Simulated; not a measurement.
# A breaking trace: CN, between Au (111) faces with pyramids, part 2 of 5

Aim: conductance and force as the electrodes are drawn apart.

DFT PBE, plane waves, PAW; relaxation of a junction, electrodes held but for their tips (the session's first sound run).

So far. Step 2 (Relaxing the junction, displacement 0 Å): The largest force component on a free atom ends at 0.027 eV/Å, under the limit of 0.05. The apex atoms end 5.37 Å apart, and their nearest bridge atoms lie at 2.04 Å (Au–C) and 2.15 Å (Au–N).

### 3. Transmission between the leads, displacement 0 Å

This step: DFT PBE, plane waves, PAW; transmission of a junction between electrodes.

The cell is now read as a scatterer between two semi-infinite leads, named by two sites one period apart. The scattering states in its self-consistent potential are matched to the leads' states at each energy. A mesh across the current samples the surface zone of the faces.

The input, input.yaml:

```yaml
crystal:
  lattice:
    - [8.8246926292, 0.0, 0.0]
    - [4.4123463146, 7.6424079975, 0.0]
    - [0.0, 0.0, 26.5240452817]
  atoms:
    - { symbol: Au, position: [0.722222222, 0.722222222, 0.0] }
    - { symbol: Au, position: [0.722222222, 0.055555556, 0.0] }
    - { symbol: Au, position: [0.722222222, 0.388888889, 0.0] }
    - { symbol: Au, position: [0.055555556, 0.722222222, 0.0] }
    - { symbol: Au, position: [0.0555555557, 0.0555555557, 0.0] }
    - { symbol: Au, position: [0.0555555557, 0.3888888887, 0.0] }
    - { symbol: Au, position: [0.388888889, 0.722222222, 0.0] }
    - { symbol: Au, position: [0.3888888887, 0.0555555557, 0.0] }
    - { symbol: Au, position: [0.388888889, 0.388888889, 0.0] }
    - { symbol: Au, position: [0.8333333333, 0.8333333333, 0.090550936] }
    - { symbol: Au, position: [0.833333333, 0.166666667, 0.090550936] }
    - { symbol: Au, position: [0.833333333, 0.5, 0.090550936] }
    - { symbol: Au, position: [0.166666667, 0.833333333, 0.090550936] }
    - { symbol: Au, position: [0.1666666667, 0.1666666667, 0.090550936] }
    - { symbol: Au, position: [0.166666667, 0.5, 0.090550936] }
    - { symbol: Au, position: [0.5, 0.833333333, 0.090550936] }
    - { symbol: Au, position: [0.5, 0.166666667, 0.090550936] }
    - { symbol: Au, position: [0.5, 0.5, 0.090550936] }
    - { symbol: Au, position: [0.9444444443, 0.9444444443, 0.181101871] }
    - { symbol: Au, position: [0.944444444, 0.277777778, 0.181101871] }
    - { symbol: Au, position: [0.9444444443, 0.6111111113, 0.181101871] }
    - { symbol: Au, position: [0.277777778, 0.944444444, 0.181101871] }
    - { symbol: Au, position: [0.277777778, 0.277777778, 0.181101871] }
    - { symbol: Au, position: [0.277777778, 0.611111111, 0.181101871] }
    - { symbol: Au, position: [0.6111111113, 0.9444444443, 0.181101871] }
    - { symbol: Au, position: [0.611111111, 0.277777778, 0.181101871] }
    - { symbol: Au, position: [0.611111111, 0.611111111, 0.181101871] }
    - { symbol: Au, position: [0.3922526749, 0.3922526749, 0.2668873037] }
    - { symbol: Au, position: [0.7154946502, 0.3922526749, 0.2668873037] }
    - { symbol: Au, position: [0.3922526749, 0.7154946502, 0.2668873037] }
    - { symbol: Au, position: [0.5, 0.5, 0.3546842515] }
    - { symbol: C, position: [0.5, 0.5, 0.4316794997] }
    - { symbol: "N", position: [0.5, 0.5, 0.4759787844] }
    - { symbol: Au, position: [0.5, 0.5, 0.5570182835] }
    - { symbol: Au, position: [0.6082750536, 0.6082750536, 0.6427342613] }
    - { symbol: Au, position: [0.2834498928, 0.6082750536, 0.6427342613] }
    - { symbol: Au, position: [0.6082750536, 0.2834498928, 0.6427342613] }
    - { symbol: Au, position: [0.388888889, 0.388888889, 0.728347193] }
    - { symbol: Au, position: [0.388888889, 0.722222222, 0.728347193] }
    - { symbol: Au, position: [0.3888888887, 0.0555555557, 0.728347193] }
    - { symbol: Au, position: [0.722222222, 0.388888889, 0.728347193] }
    - { symbol: Au, position: [0.722222222, 0.722222222, 0.728347193] }
    - { symbol: Au, position: [0.722222222, 0.055555556, 0.728347193] }
    - { symbol: Au, position: [0.0555555557, 0.3888888887, 0.728347193] }
    - { symbol: Au, position: [0.055555556, 0.722222222, 0.728347193] }
    - { symbol: Au, position: [0.0555555557, 0.0555555557, 0.728347193] }
    - { symbol: Au, position: [0.5, 0.5, 0.818898129] }
    - { symbol: Au, position: [0.5, 0.833333333, 0.818898129] }
    - { symbol: Au, position: [0.5, 0.166666667, 0.818898129] }
    - { symbol: Au, position: [0.833333333, 0.5, 0.818898129] }
    - { symbol: Au, position: [0.8333333333, 0.8333333333, 0.818898129] }
    - { symbol: Au, position: [0.833333333, 0.166666667, 0.818898129] }
    - { symbol: Au, position: [0.166666667, 0.5, 0.818898129] }
    - { symbol: Au, position: [0.166666667, 0.833333333, 0.818898129] }
    - { symbol: Au, position: [0.1666666667, 0.1666666667, 0.818898129] }
    - { symbol: Au, position: [0.611111111, 0.611111111, 0.909449064] }
    - { symbol: Au, position: [0.6111111113, 0.9444444443, 0.909449064] }
    - { symbol: Au, position: [0.611111111, 0.277777778, 0.909449064] }
    - { symbol: Au, position: [0.9444444443, 0.6111111113, 0.909449064] }
    - { symbol: Au, position: [0.9444444443, 0.9444444443, 0.909449064] }
    - { symbol: Au, position: [0.944444444, 0.277777778, 0.909449064] }
    - { symbol: Au, position: [0.277777778, 0.611111111, 0.909449064] }
    - { symbol: Au, position: [0.277777778, 0.944444444, 0.909449064] }
    - { symbol: Au, position: [0.277777778, 0.277777778, 0.909449064] }
kpoints:
  mp_grid: { grid: [4, 4, 1] }
scf:
  occupations: { method: fermi_dirac, width: 0.1 }
hamiltonian:
  xc: pbe
output:
  transmission:
    leads: [[55, 0]]
    e_range: [-0.42, 0.42]
    de: 0.035
    kmesh: [4, 4]
  write_potential: true
  write_density: true
  volumetric_format: npy
```

Launch:

```
$ dft run input.yaml --threads 16 --pin off --max-ram 61440MiB --backend cuda --events-out ev --progress --plain --runs-dir out --max-vram 78GiB
```

Numbers of over 12 decimals in the logs are rounded to 6 here.

Log:

```text
[...]
Crystal: 64 atoms, lattice volume = 1788.832 Å³
Basis set: ecut = 420 eV, 35015 PW (Γ)
Bands: 713, of which v1, the nominal top of the filled ones, is band 594 counted from 1 (593 counted from 0)
Symmetry: 6 space group operations
[...]
k-points: 4 of 16 (time reversal used)
[...]
SCF iter   1: F=—  HF=-815883.427395 eV  |F-HF|=—  |Δ(HF+E_count)|=         —  Δρ=3.91e-3  dr2=8.30e0  ethr=1.77e-3  ⟨swp⟩=6.0  Hψ=10799  notcnv=0  defer=233
[...]
SCF iter   9: F=-815883.219169 eV  HF=-815883.219169 eV  |F-HF|=1.28e-9  |Δ(HF+E_count)|=   4.38e-8  Δρ=1.44e-6  dr2=4.19e-8  ethr=8.42e-12  ⟨swp⟩=14.8  Hψ=13337  notcnv=0
SCF 1 converged in 9 iterations: F = -815883.219169 eV  dr2 = 4.19e-8
[...]
transmission: 19 of 164 steps passed
transmission: 46 of 164 steps passed
[...]
transmission: 164 of 164 steps passed
[...]
SCF converged after 9 iterations
[...]
--- Transmission ---
  basis      : 595 plane waves across, 41 finite elements along
  points     : 4, standing for a mesh of 4 x 4
  on the GPU : 4 of these points
  filling    : by the input's occupations and mesh, since the crystals that have channels conduct as metals do. If one of these is a semiconductor, that mesh has misplaced its level
  energies   : 25 from -0.420000 to 0.420000 eV about the Fermi level, 0.035000 eV apart; the leads are filled to 0.000000 eV, and channels, transmission and decay are at 0.000000 eV
  crystal 0  : Au9, at the sites [55, 0], period 2.4018 Å, over 14.41 Å; its Hamiltonian steps by up to 49.8 meV: too much for a lead, lay more layers or, if its atoms are ordered, name the step of that order
    offset         : up to 0.0000 Å between an atom of the period and one for which it stands
    filled         : 7.5 meV over the level at which it is neutral
    channels       : 7.687500e0 a spin
    conductance    : 8.8120e14 S/m² at 300 K; may be off by some 0.1 % by where its bands' edges are placed, 11.5 % from the k-mesh, 0.0 % from the distance to neutral
  junction   : crystal 0 to crystal 0, -0.50 to 23.62 Å
    transmission   : 6.736906e-2 a spin
    conductance    : 7.8710e12 S/m² at 300 K (9.3160e12 on every other point, 7.8858e12 on every other energy)
    error estimate : 0.2 % from the energy spacing and 1.8 % from band edges of the leads and from resonances (wavevectors taken as independent; lower de), 44.2 % from the k-mesh, 4287.9 % from the steps of its leads' Hamiltonians or their offsets (lay more layers), 0.2 % from the distance to neutral
    resistance     : 1.2591e-1 Ω µm² beyond half of each lead's own
```

Wall time 58 s (1 × NVIDIA GB200 with 16 threads of Arm Neoverse V2, shared host); peak memory 6.4 GiB; 7.3 min of CPU time.

In the SCF lines HF is the Harris–Foulkes energy and dr2 the Hartree energy of the density residual, in eV; the loop may stop once dr2 is under the threshold and the program's other checks hold. Hψ counts applications of the Hamiltonian.

This step gave:

| Quantity | Value |
| --- | --- |
| energy at zero smearing | -815882.8578 eV |
| transmission at the energy nearest the Fermi level, one spin | 0.06737 |
| step of the lead's Hamiltonian | 49.8 meV |
| conductance of the junction | 0.06851 G₀ |
| conductance of the bulk lead, a 3×3 cell, mean over the mesh | 7.670 G₀ |
| channels of the bulk lead, one spin, mean over the mesh | 7.688 |

Table of transmission, one spin by energy, zero at the Fermi level:

```csv
energy (eV),"transmission, one spin"
-0.420,0.0530
-0.385,0.0600
-0.350,0.0698
-0.315,0.0761
-0.280,0.0799
-0.245,0.0808
-0.210,0.0810
-0.175,0.0788
-0.140,0.0770
-0.105,0.0728
-0.070,0.0697
-0.035,0.0683
0.000,0.0674
0.035,0.0673
0.070,0.0685
0.105,0.0703
0.140,0.0737
0.175,0.0796
0.210,0.140
0.245,0.198
0.280,0.172
0.315,0.140
0.350,0.111
0.385,0.0930
0.420,0.0821
```

Table of open channels of the lead, one spin by energy, zero at the Fermi level:

```csv
energy (eV),"open channels of the lead, one spin"
-0.420,6.56
-0.385,6.56
-0.350,6.56
-0.315,7.31
-0.280,7.69
-0.245,7.69
-0.210,7.69
-0.175,7.69
-0.140,7.69
-0.105,7.69
-0.070,7.69
-0.035,7.69
0.000,7.69
0.035,7.69
0.070,7.31
0.105,7.69
0.140,7.69
0.175,7.69
0.210,7.19
0.245,7.31
0.280,7.31
0.315,7.31
0.350,7.31
0.385,7.31
0.420,7.31
```

The planar mean of the electrostatic potential energy, less the Fermi level oscillates, so the rows of the table below give means over windows of 2.36 Å about each position, cut where the curve ends. Its maxima inside the range that stand out by 2 % of the span (Å: eV): 1.2: 0.899, 3.5: 0.843, 6.2: 2.15, 8.4: 4.14, 10.6: 4.8, 12.1: 4.60, 13.6: 4.88, 15.8: 4.11, 18.0: 2.23, 20.5: 0.924, 22.8: 0.778, 25.3: 0.894. Its minima: 2.5: -16.0, 4.9: -16.0, 7.2: -1.73, 9.4: 2.78, 11.5: 3.82, 12.7: 4.03, 14.7: 2.79, 16.9: -1.78, 19.5: -15.7, 21.7: -16.2, 24.2: -16.2.

Planar mean of the electrostatic potential energy, less the Fermi level against z; means over each step:

```csv
z (Å),"planar mean of the electrostatic potential energy, less the Fermi level (eV)"
1.18,-7.70
3.54,-7.66
5.90,-4.29
8.26,2.16
10.62,4.01
12.98,4.44
15.34,3.09
17.70,-1.28
20.06,-7.73
22.42,-7.78
24.78,-7.86
```

By hand: the program gives 7.8710 × 10^12 S/m² over the cell's cross-section of 67.44 Å² = 6.744 × 10^-19 m², so one cell conducts 5.308 × 10^-6 S. Divided by G0 = 2e²/h = 7.748 × 10^-5 S this is 0.0685 G0, a resistance of 188 kΩ.

The conductance is 0.0685 G₀. The lead's Hamiltonian steps by 49.8 meV, which the program calls too much for a lead. The largest term of the program's error estimate is over 1000 %, from the steps of its leads' Hamiltonians or their offsets.

### 4. Relaxing the junction, displacement 0.4 Å

This step: DFT PBE, plane waves, PAW; relaxation of a junction, electrodes held but for their tips.

The electrodes are moved to a displacement of 0.4 Å, starting from the last relaxed geometry, with the added length put in thirds behind each tip atom and into one gap between the tips; the free atoms then relax.

The cell differs from the one that the last finished run ended in (c 26.524 → 26.924 Å).

The input, input.yaml:

```yaml
crystal:
  lattice:
    - [8.8246926292, 0.0, 0.0]
    - [4.4123463146, 7.6424079975, 0.0]
    - [0.0, 0.0, 26.9240452817]
  atoms:
    - { symbol: Au, position: [0.722222222, 0.722222222, 0.0] }
    - { symbol: Au, position: [0.722222222, 0.055555556, 0.0] }
    - { symbol: Au, position: [0.722222222, 0.388888889, 0.0] }
    - { symbol: Au, position: [0.055555556, 0.722222222, 0.0] }
    - { symbol: Au, position: [0.055555556, 0.055555556, 0.0] }
    - { symbol: Au, position: [0.055555556, 0.388888889, 0.0] }
    - { symbol: Au, position: [0.388888889, 0.722222222, 0.0] }
    - { symbol: Au, position: [0.388888889, 0.055555556, 0.0] }
    - { symbol: Au, position: [0.388888889, 0.388888889, 0.0] }
    - { symbol: Au, position: [0.833333333, 0.833333333, 0.089205656] }
    - { symbol: Au, position: [0.833333333, 0.166666667, 0.089205656] }
    - { symbol: Au, position: [0.833333333, 0.5, 0.089205656] }
    - { symbol: Au, position: [0.166666667, 0.833333333, 0.089205656] }
    - { symbol: Au, position: [0.166666667, 0.166666667, 0.089205656] }
    - { symbol: Au, position: [0.166666667, 0.5, 0.089205656] }
    - { symbol: Au, position: [0.5, 0.833333333, 0.089205656] }
    - { symbol: Au, position: [0.5, 0.166666667, 0.089205656] }
    - { symbol: Au, position: [0.5, 0.5, 0.089205656] }
    - { symbol: Au, position: [0.944444444, 0.944444444, 0.178411311] }
    - { symbol: Au, position: [0.944444444, 0.277777778, 0.178411311] }
    - { symbol: Au, position: [0.944444444, 0.611111111, 0.178411311] }
    - { symbol: Au, position: [0.277777778, 0.944444444, 0.178411311] }
    - { symbol: Au, position: [0.277777778, 0.277777778, 0.178411311] }
    - { symbol: Au, position: [0.277777778, 0.611111111, 0.178411311] }
    - { symbol: Au, position: [0.611111111, 0.944444444, 0.178411311] }
    - { symbol: Au, position: [0.611111111, 0.277777778, 0.178411311] }
    - { symbol: Au, position: [0.611111111, 0.611111111, 0.178411311] }
    - { symbol: Au, position: [0.392252675, 0.392252675, 0.262922264] }
    - { symbol: Au, position: [0.71549465, 0.392252675, 0.262922264] }
    - { symbol: Au, position: [0.392252675, 0.71549465, 0.262922264] }
    - { symbol: Au, position: [0.5, 0.5, 0.354367049] }
    - { symbol: C, position: [0.5, 0.5, 0.430218409], spin: 0.4 }
    - { symbol: "N", position: [0.5, 0.5, 0.47881176], spin: 0.4 }
    - { symbol: Au, position: [0.5, 0.5, 0.558647287] }
    - { symbol: Au, position: [0.608275054, 0.608275054, 0.648042019] }
    - { symbol: Au, position: [0.283449893, 0.608275054, 0.648042019] }
    - { symbol: Au, position: [0.608275054, 0.283449893, 0.648042019] }
    - { symbol: Au, position: [0.388888889, 0.388888889, 0.732383032] }
    - { symbol: Au, position: [0.388888889, 0.722222222, 0.732383032] }
    - { symbol: Au, position: [0.388888889, 0.055555556, 0.732383032] }
    - { symbol: Au, position: [0.722222222, 0.388888889, 0.732383032] }
    - { symbol: Au, position: [0.722222222, 0.722222222, 0.732383032] }
    - { symbol: Au, position: [0.722222222, 0.055555556, 0.732383032] }
    - { symbol: Au, position: [0.055555556, 0.388888889, 0.732383032] }
    - { symbol: Au, position: [0.055555556, 0.722222222, 0.732383032] }
    - { symbol: Au, position: [0.055555556, 0.055555556, 0.732383032] }
    - { symbol: Au, position: [0.5, 0.5, 0.821588689] }
    - { symbol: Au, position: [0.5, 0.833333333, 0.821588689] }
    - { symbol: Au, position: [0.5, 0.166666667, 0.821588689] }
    - { symbol: Au, position: [0.833333333, 0.5, 0.821588689] }
    - { symbol: Au, position: [0.833333333, 0.833333333, 0.821588689] }
    - { symbol: Au, position: [0.833333333, 0.166666667, 0.821588689] }
    - { symbol: Au, position: [0.166666667, 0.5, 0.821588689] }
    - { symbol: Au, position: [0.166666667, 0.833333333, 0.821588689] }
    - { symbol: Au, position: [0.166666667, 0.166666667, 0.821588689] }
    - { symbol: Au, position: [0.611111111, 0.611111111, 0.910794344] }
    - { symbol: Au, position: [0.611111111, 0.944444444, 0.910794344] }
    - { symbol: Au, position: [0.611111111, 0.277777778, 0.910794344] }
    - { symbol: Au, position: [0.944444444, 0.611111111, 0.910794344] }
    - { symbol: Au, position: [0.944444444, 0.944444444, 0.910794344] }
    - { symbol: Au, position: [0.944444444, 0.277777778, 0.910794344] }
    - { symbol: Au, position: [0.277777778, 0.611111111, 0.910794344] }
    - { symbol: Au, position: [0.277777778, 0.944444444, 0.910794344] }
    - { symbol: Au, position: [0.277777778, 0.277777778, 0.910794344] }
magnetization:
  spin_polarized: true
kpoints:
  mp_grid: { grid: [2, 2, 1] }
scf:
  occupations: { method: fermi_dirac, width: 0.1 }
hamiltonian:
  xc: pbe
relax:
  constraints:
    - { sites: [0, 1, 2, 3, 4, 5, 6, 7, 8, 9, 10, 11, 12, 13, 14, 15, 16, 17, 18, 19, 20, 21, 22, 23, 24, 25, 26, 37, 38, 39, 40, 41, 42, 43, 44, 45, 46, 47, 48, 49, 50, 51, 52, 53, 54, 55, 56, 57, 58, 59, 60, 61, 62, 63] }
  f_tol: 0.05
  max_steps: 45
```

Log:

```text
[...]
Crystal: 64 atoms, lattice volume = 1815.809 Å³
Basis set: ecut = 420 eV, 35531 PW (Γ), exchange–correlation on 120×120×360 points (8 copies of the dense FFT grid, shifted against one another)
Bands: 713, of which v1, the nominal top of the filled ones, is band 594 counted from 1 (593 counted from 0)
Symmetry: 6 space group operations
[...]
k-points: 2 of 4
[...]
Starting moments: Σ|m| = 0.8 μB on 2 of 64 sites
[...]
- { symbol: Au, position: [0.388889, 0.388888889, 0.0] }
    - { symbol: Au, position: [0.833333, 0.833333, 0.089206] }
    - { symbol: Au, position: [0.833333, 0.166667, 0.089206] }
[...]
- { symbol: C, position: [0.5, 0.500000, 0.431547] }
    - { symbol: N, position: [0.5, 0.500000, 0.475275] }
[...]
- { symbol: Au, position: [0.944444, 0.277778, 0.910794344] }
    - { symbol: Au, position: [0.277777778, 0.611111, 0.910794344] }
    - { symbol: Au, position: [0.277778, 0.944444, 0.910794344] }
    - { symbol: Au, position: [0.277777778, 0.277778, 0.910794344] }
[key lines of the parts left out:]
SCF converged after 15 iterations
```

Run time: 12 s. Hardware: 1 × NVIDIA GB200 with 16 threads; peak memory 1.8 GiB.

Step by step:

```csv
step,energy less that of the first step (eV),largest force component (eV/Å)
1,0.0000,8.6511
2,-0.6333,2.4894
3,-0.6696,1.0705
4,-0.6823,0.1838
5,-0.6828,0.0342
```

The run keeps the 6 symmetry operations that it works with, so distortions that break them were not tested.

The atoms that moved most (Å):

```csv
atom,dx,dy,dz,length
N33,0.000,0.000,-0.095,0.095
Au29,-0.014,0.008,0.033,0.036
Au28,0.014,0.008,0.033,0.036
Au30,0.000,-0.016,0.033,0.036
Au34,0.000,0.000,0.036,0.036
C32,0.000,0.000,0.036,0.036
Au35,-0.012,-0.007,-0.029,0.032
Au36,0.012,-0.007,-0.029,0.032
```

By hand: the energy changes by +0.4214 eV over 0.40 Å, a mean force of 1.054 eV/Å × 1.602 = 1.69 nN, on the relaxations' thin mesh.

The largest force component on a free atom ends at 0.034 eV/Å, under the limit of 0.05. The apex atoms end 5.53 Å apart, and their nearest bridge atoms lie at 2.07 Å (Au–C) and 2.28 Å (Au–N).

[end of part 2 of 5]

[Logs are printed without paths, hosts, clocks, repeated set-up lines and the standing remarks that a program may print on its own settings, such as how far it seeks lower states.]

[Hosts, paths, dates, database ids (printed as entryN), source tags and the programs' standing remarks are cut or masked in the printed files.]
